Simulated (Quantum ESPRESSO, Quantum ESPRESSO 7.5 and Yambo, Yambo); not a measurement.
## CF (chair-type functionalised monolayer): bands and cutoff in G0W0 with Yambo

Wanted: a converged G0W0 gap of CF (chair-type functionalised monolayer), or an estimate of the limit.

Program: Quantum ESPRESSO 7.5 and Yambo 5.3.0. Level of theory: PBE and many-body steps on it, plane waves. Results are calculated unless marked as measured.

### Step 1. Set-up

The cell holds 4 atoms: 2 C and 2 F. Cell: a = 2.606 Å, b = 2.606 Å, c = 15.000 Å, α = 90.0°, β = 90.0°, γ = 120.0°. Vacuum lies along c.

As a file:

```cif
data_structure
_symmetry_space_group_name_H-M 'P 1'
_symmetry_Int_Tables_number 1
_cell_length_a 2.6063
_cell_length_b 2.6063
_cell_length_c 15.0000
_cell_angle_alpha 90.000
_cell_angle_beta 90.000
_cell_angle_gamma 120.000
_cell_volume 88.24
loop_
_atom_site_label
_atom_site_type_symbol
_atom_site_fract_x
_atom_site_fract_y
_atom_site_fract_z
_atom_site_occupancy
C1 C 0.33333 0.66667 0.51639 1
C2 C 0.66667 0.33333 0.48361 1
F3 F 0.33333 0.66667 0.60785 1
F4 F 0.66667 0.33333 0.39215 1
```

The structure was relaxed with PBE. The runs that relaxed it are not among those shown.

### Step 2. Empty states on the mesh, 9×9×1 mesh, 128 bands

This step: Quantum ESPRESSO 7.5; DFT, PBE, plane waves, norm-conserving pseudopotentials.

The sums over transitions need many empty states on a uniform mesh; this step solves for them.

Contents of pw.in:

```
&control
  calculation = 'nscf'
  prefix = 'x'
  outdir = 'o'
  pseudo_dir = 'pseudo'
/
&system
  ibrav = 0
  nat = 4
  ntyp = 2
  ecutwfc = 74.0
  nbnd = 128
  force_symmorphic = .true.
/
&electrons
  conv_thr = 1e-9
  electron_maxstep = 80
  diago_full_acc = .true.
  diago_thr_init = 5e-6
/
ATOMIC_SPECIES
  C 12.011 C.upf
  F 18.998 F.upf
CELL_PARAMETERS angstrom
  2.6063234569 -0.0000000002 0.0000000000
  -1.3031617282 2.2571423242 0.0000000000
  0.0000000000 0.0000000000 15.0000000000
ATOMIC_POSITIONS crystal
  C 0.3333333333 0.6666666667 0.5163895767
  C 0.6666666667 0.3333333333 0.4836104233
  F 0.3333333333 0.6666666667 0.6078486661
  F 0.6666666667 0.3333333333 0.3921513339
K_POINTS automatic
  9 9 1 0 0 0
```

Command:

```bash
> OMP_NUM_THREADS=1 mpirun -n 4 pw.x -nk 4 -in pw.in > pw.out
```

The program printed:

```text
Program PWSCF v.7.5 starts

     This program is part of the open-source Quantum ESPRESSO suite
     for quantum simulation of materials; please cite
         "P. Giannozzi et al., J. Phys.:Condens. Matter 21 395502 (2009);
         "P. Giannozzi et al., J. Phys.:Condens. Matter 29 465901 (2017);
         "P. Giannozzi et al., J. Chem. Phys. 152 154105 (2020);
     in publications or presentations arising from this work. More details at

     Atomic positions and unit cell read from directory:
     o/x.save/

     Message from routine setup:
[...]
k = 0.0000 0.2566 0.0000 (  6400 PWs)   bands (ev):

[...]
[... 4 further rows ...]
    62.5071  62.6569  63.6038  64.0213  64.2170  65.0935  65.3724  65.9436
    66.4897  66.7125  66.9255  68.0569  68.1833  68.6449  69.0780  69.0809

          k = 0.0000 0.3849 0.0000 (  6394 PWs)   bands (ev):

     [... further k-points ...]

     highest occupied, lowest unoccupied level (ev):    -2.8990    0.3004

     XML data file, pseudopotentials, collected wavefunctions

=------------------------------------------------------------------------------=
   JOB DONE.
=------------------------------------------------------------------------------=
```

The job ended after 21 s (4 MPI ranks of Arm Neoverse V1, shared host; peak memory 0.49 GiB).

This step gave:

| Quantity | Value |
| --- | --- |
| gap | 3.199 eV |
| k of the valence top | 0, 0, 0 |
| k of the conduction bottom | 0, 0, 0 |
| least direct gap | 3.199 eV |
| k points computed | 12 |
| lowest point of the top converged band, above the valence top | 70.2707 eV |

On this mesh the gap is 3.199 eV.

The density comes from a self-consistent run that is not shown.

### Step 3. Conversion and set-up

This step: Yambo 5.3.0; conversion and set-up on PBE, plane waves, norm-conserving pseudopotentials.

The states are converted to the many-body program's format and the q mesh is built.

Command:

```bash
> (cd o/x.save; p2y > p2y.log; mv SAVE ../..); yambo > setup.log
```

The program printed:

```text
 Yambo, version 5.3.0

 [02] CORE Variables Setup
 =========================

  [02.01] Unit cells
  ==================

  Cell kind             :  HCP
  Atoms in the cell     :  C  F
  number of C  atoms    :  2
  number of F  atoms    :  2

  List of atomic masses
  Mass of C     :  12.01100
  Mass of F     :  18.99800

  List of atomic coordinates    : [cc]
  C1       :  0.68692E-10   2.8436       14.638      order 1
  C2       :   2.46262   1.42179  13.70837  order 2
  F1       :  0.68692E-10   2.8436       17.230      order 3
[...]
K/Q-points units:
 rlu = crystal or reduced units; cc = cartesian coordinates; iku = interal k-units

 Q [ 1]         [rlu]:  0.000000  0.000000  0.000000
 Q [ 2]         [rlu]: -0.45175E-17  0.11111       0.0000
 Q [ 3]         [rlu]: -0.90350E-17  0.22222       0.0000
[...]
Q [ 8]         [rlu]:  0.111111  0.333333  0.000000
 Q [ 9]         [rlu]:  0.111111  0.444444  0.000000
 Q [10]         [rlu]:  0.222222  0.222222  0.000000
 Q [11]         [rlu]:  0.222222  0.333333  0.000000
 Q [12]         [rlu]:  0.333333  0.333333  0.000000

  [03.01] X indexes
  =================

   [03.01.01] Sigma indexes
   ========================

 [06] Game Over & Game summary
```

Hardware: 1 MPI rank.

### Step 4. 35 bands, 95.2 eV

G0W0 replaces the xc potential by the self-energy, built once from these orbitals. Only a window of levels is corrected, while the sums run over the empty bands that the input names.

This step: G0W0 on PBE, plane waves, norm-conserving pseudopotentials.

Contents of gw1.in:

```
HF_and_locXC
gw0
dyson
ppa
em1d
rim_cut
rim_w
RandQpts= 3000000
RandGvec= 100 RL
CUTGeo= "slab z"
RandGvecW= 9 RL
EXXRLvcs= 74 Ry
VXCRLvcs= 296 Ry
Chimod= "HARTREE"
% BndsRnXp
 1 | 35 |
%
NGsBlkXp= 7 Ry
% LongDrXp
 1 | 1 | 0 |
%
% GbndRnge
 1 | 35 |
%
DysSolver= "n"
ExtendOut
PPAPntXp= 27.21138 eV
% QPkrange
 1 | 1 | 10 | 13 |
%
```

Command:

```bash
> OMP_NUM_THREADS=1 mpirun -n 4 yambo -F gw1.in -J gw1 -C gw1 > gw1.log
```

The program printed:

```text
 Yambo, version 5.3.0

 [02] CORE Variables Setup
 =========================

  [... cell, symmetries and grids as in the set-up ...]

  [02.05] Energies & Occupations
  ==============================

  [X] === General ===
  [X] Electronic Temperature                        :  0.000000  0.000000 [eV K]
  [X] Bosonic    Temperature                        :  0.000000  0.000000 [eV K]
  [X] Finite Temperature mode                       : no
  [X] El. density                                   :  0.24931E+24 [cm-3]
  [X] Fermi Level                                   : -2.898976 [eV]

  [X] === Gaps and Widths ===
  [X] Conduction Band Min                           :  3.199348 [eV]
  [X] Valence Band Max                              :  0.000000 [eV]
  [X] Filled Bands                                  :  11
  [X] Empty Bands                                   :   12  128
  [X] Direct Gap                                    :  3.199348 [eV]
  [X] Direct Gap localized at k                     :  1
  [X] Indirect Gap                                  :  3.199348 [eV]
  [X] Indirect Gap between kpts                     :  1  1
  [X] Last valence band width                       :  2.952157 [eV]
  [X] 1st conduction band width                     :  5.716016 [eV]

 [03] Transferred momenta grid and indexing
 ==========================================

 IBZ Q-points                                      :  12
 BZ  Q-points                                      :   81

 K/Q-points units:
 rlu = crystal or reduced units; cc = cartesian coordinates; iku = interal k-units

 Q [ 1]         [rlu]:  0.000000  0.000000  0.000000
 Q [ 2]         [rlu]: -0.45175E-17  0.11111       0.0000
 Q [ 3]         [rlu]: -0.90350E-17  0.22222       0.0000
 Q [ 4]         [rlu]: -0.13553E-16  0.33333       0.0000
 Q [ 5]         [rlu]: -0.18070E-16  0.44444       0.0000
 Q [ 6]         [rlu]:  0.111111  0.111111  0.000000
 Q [ 7]         [rlu]:  0.111111  0.222222  0.000000
 Q [ 8]         [rlu]:  0.111111  0.333333  0.000000
 Q [ 9]         [rlu]:  0.111111  0.444444  0.000000
 Q [10]         [rlu]:  0.222222  0.222222  0.000000
 Q [11]         [rlu]:  0.222222  0.333333  0.000000
 Q [12]         [rlu]:  0.333333  0.333333  0.000000

 [04] Coloumb potential Random Integration (RIM)
 ===============================================

 Performing RIM of v_slab

  [04.01] RIM initialization
  ==========================

  * Diagonal components only detected *

  8 x (sBL volume)        :  0.041140 [a.u.]
  sBZ random points       :  3000000
  Points outside the sBZ  :  24000829
  RL volume               :  0.416547 [a.u.]
  Integrated volume       :  0.416533 [a.u.]

  [04.02] RIM integrals
  =====================

  Gamma point sphere radius             :  0.038431 [a.u.]
  Points outside the sphere             :  2398884
  [Int_sBZ(q=0) 1/q^2]*(Vol_sBZ)^(-1/3) =:  7.480254
                                 should be <:  7.795600

  Summary of Coulomb integrals for non-metallic bands |Q|[au] RIM/Bare

  Q [1] 0.100000E-4 0.959548 * Q [2] 0.163674 0.994312
  Q [6] 0.283492 1.023673 * Q [3] 0.327348 1.022967
  Q [7] 0.433041 1.017542 * Q [4] 0.491022 1.014511
  Q [10] 0.566983 1.011364 * Q [8] 0.590135 1.010547
  Q [5] 0.654696 1.008651 * Q [11] 0.713438 1.007339
  Q [9] 0.750048 1.006637 * Q [12] 0.850475 1.005177
  Non-periodic chartesian directions : none
  Optical renormalization            :  28.34589 [au]
  Polarizability dimension           : length

 [05] Coloumb potential CutOffslab
 =================================

 Cut directionsZ
 Slab Cutoff:Z
 Symmetry test passed : yes

 [06] Dipoles
 ============

  [06.01] Setup: observables and procedures
  =========================================

 [07] Dynamic Dielectric Matrix (PPA)
 ====================================

 [WR./gw1//ndb.pp]---------------------------------------------------------------
  Brillouin Zone Q/K grids (IBZ/BZ)                :   12   81   12   81
  RL vectors                                       :   8359 [WF]
[...]
X band range                                     :    1   35
  X e/h energy range                               : -1.000000 -1.000000 [eV]
  X Time ordering                                  : R
  X Hxc Kernel                                     : HARTREE
  X Drude frequency                                :  0.000000  0.000000
  X poles                                          :  100.0000 [o/o]
  RL vectors in the sum                            :   8359
  [r,Vnl] included                                 : yes
  Field direction                                  :  0.707107E-5  0.707107E-5   0.00000
  BZ energy Double Grid                            : no
  BZ energy DbGd points                            : 0
  BZ Q point size factor                           : -1.000000
  X Optical Averaged directions                    : none

 [08] Local Exchange-Correlation + Non-Local Fock
 ================================================

 [VXC] Plane waves :   51425
 [EXS] Plane waves :   6461

 QP @ state[ 1 ] K range:  1  1
 QP @ state[ 1 ] b range:  10  13

 [xc] Functional : Perdew, Burke & Ernzerhof(X)+Perdew, Burke & Ernzerhof(C)
 [xc] LIBXC used to calculate xc functional
  PP Number of Atomic Species                      :  2
  NLCC RL compoments                               :   51425
  PP Number of Atomic Species                      :  2
  NLCC RL compoments                               :   51425

 [xc] E_xc :  -12.71787 [Ha]
      E_xc :  -25.43575 [Ry]

  Local XC kind (lXC) : Perdew, Burke & Ernzerhof(X)+Perdew, Burke & Ernzerhof(C)
  Non-Local XC kind (nlXC) : Hartree-Fock

  Corrections @ K [1] :  [eV]
 <10|nlXC|10> = -24.46793  0.11174E-16 <10|lXC|10> = -20.06072 -0.18882E-15
 <11|nlXC|11> = -24.46793  0.53866E-17 <11|lXC|11> = -20.06072 -0.18882E-15
 <12|nlXC|12> = -10.10478  0.19033E-17 <12|lXC|12> = -15.65925 -0.94408E-16
 <13|nlXC|13> = -0.649600 -0.32255E-19 <13|lXC|13> = -1.860418  0.000000

 [09] Dyson equation: Newton solver
 ==================================

  [09.01] RIM-W interpolation
  ===========================

  [WARNING] RIM-W works only for 2D semiconductors with slab cutoff
  Found compatible q grid: 2D
  q_min[ 1 ]:  0.11111      0.38563E-11   0.0000     [rlu]
   0.111111  0.055556  0.000000 [iku]
  q_min[ 2 ]:  0.87303E-11  0.11111       0.0000     [rlu]
   0.18576E-10  0.11111       0.0000     [iku]
  G-vectors :   9
  G-vectors loaded:   63
  Number of interpolated frequencies:  2

  Evaluating coefficients q = 0
  Evaluating coefficients q = 0

  [09.02] RIM-W integrals
  =======================

  8 x (sBL volume)        :  0.041140 [a.u.]
  sBZ random points       :  3000000
  Points outside the sBZ  :  24000829
  RL volume               :  0.416547 [a.u.]
  Integrated volume       :  0.416533 [a.u.]

  [09.03] RIM integrals
  =====================

  Comparison between head Wc = W - v averages: < Wc > [au] RIM-W/RIM

   < -Wc [Q = 1] > 0.124263E-1 0.686855E-5 * < -Wc [Q = 2] > 0.003004 0.002883
   < -Wc [Q = 3] > 0.602407E-3 0.592092E-3 * < -Wc [Q = 4] > 0.213318E-3 0.211161E-3
   < -Wc [Q = 5] > 0.980153E-4 0.973955E-4 * < -Wc [Q = 6] > 0.860947E-3 0.843920E-3
   < -Wc [Q = 7] > 0.297930E-3 0.294782E-3 * < -Wc [Q = 8] > 0.131553E-3 0.130733E-3
   < -Wc [Q = 9] > 0.671663E-4 0.669267E-4 * < -Wc [Q = 10] > 0.147812E-3 0.146981E-3
   < -Wc [Q = 11] > 0.787108E-4 0.784651E-4 * < -Wc [Q = 12] > 0.473350E-4 0.472586E-4

  Comparison between head Wc = W - v averages: < Wc > [au] RIM-W/RIM

   < -Wc [G = 1,G`=0] > 0.124263E-1 0.686855E-5 * < -Wc [G = 2,G`=0] >-0.001231 0.000000
   < -Wc [G = 3,G`=0] >-0.001231 0.000000 * < -Wc [G = 4,G`=0] > 0.606429E-4  0.00000
   < -Wc [G = 5,G`=0] > 0.606458E-4  0.00000 * < -Wc [G = 6,G`=0] > 0.162752E-5  0.00000
   < -Wc [G = 7,G`=0] > 0.162442E-5  0.00000 * < -Wc [G = 8,G`=0] >-0.242941E-5  0.00000
   < -Wc [G = 9,G`=0] >-0.242920E-5  0.00000

 [10] G0W0 (W PPA)
 =================

 [  GW  ] Bands range     :    1   35
 [GW/PPA] G damping       :  0.100000 [eV]

 QP @ state[ 1 ] K range:  1  1
 QP @ state[ 1 ] b range:  10  13

  Sc/G bands                                       :    1   35
  Sc/G damping                                     :  0.100000 ev
  Sc bands terminator                              : no
  Sx RL components                                 :   6461

  QP @ state[ 1 ] K range                          :  1  1
  QP @ state[ 1 ] b range                          :  10  13
  GF energies kind                                 : Perdew, Burke & Ernzerhof(X)+Perdew, Burke & Ernzerhof(C)
  GF WF`s kind                                     : Perdew, Burke & Ernzerhof(X)+Perdew, Burke & Ernzerhof(C)
  Xs energies kind                                 : Perdew, Burke & Ernzerhof(X)+Perdew, Burke & Ernzerhof(C)
  Xs WF`s kind                                     : Perdew, Burke & Ernzerhof(X)+Perdew, Burke & Ernzerhof(C)

 [14] Game Over & Game summary
```

Numbers from this step:

```yaml
g0w0_gap_on_the_points_computed: 6.958 eV
starting_gap_on_the_mesh: 3.199 eV
k_of_the_valence_top: 0, 0, 0
k_of_the_conduction_bottom: 0, 0, 0
least_direct_g0w0_gap_on_the_computed_points: 6.958 eV
z_at_the_valence_top: 0.8399
z_at_the_conduction_bottom: 0.8614
```

The gap on the mesh goes from 3.20 eV to 6.96 eV, a correction of +3.76 eV.

(Part 1 of 2 ends here.)

[Paths, hosts, dates, memory and timing lines, banners, echoed tables and standing remarks are left out of the program output.]

[Logs are printed without paths, hosts, clocks, repeated set-up lines and the standing remarks that a program may print on its own settings, such as how far it seeks lower states.]

[Runs of the session that timed out or met a known fault of the program may be left out.]

[Hosts, paths, dates, database ids (printed as entryN), source tags and the programs' standing remarks are cut or masked in the printed files.]
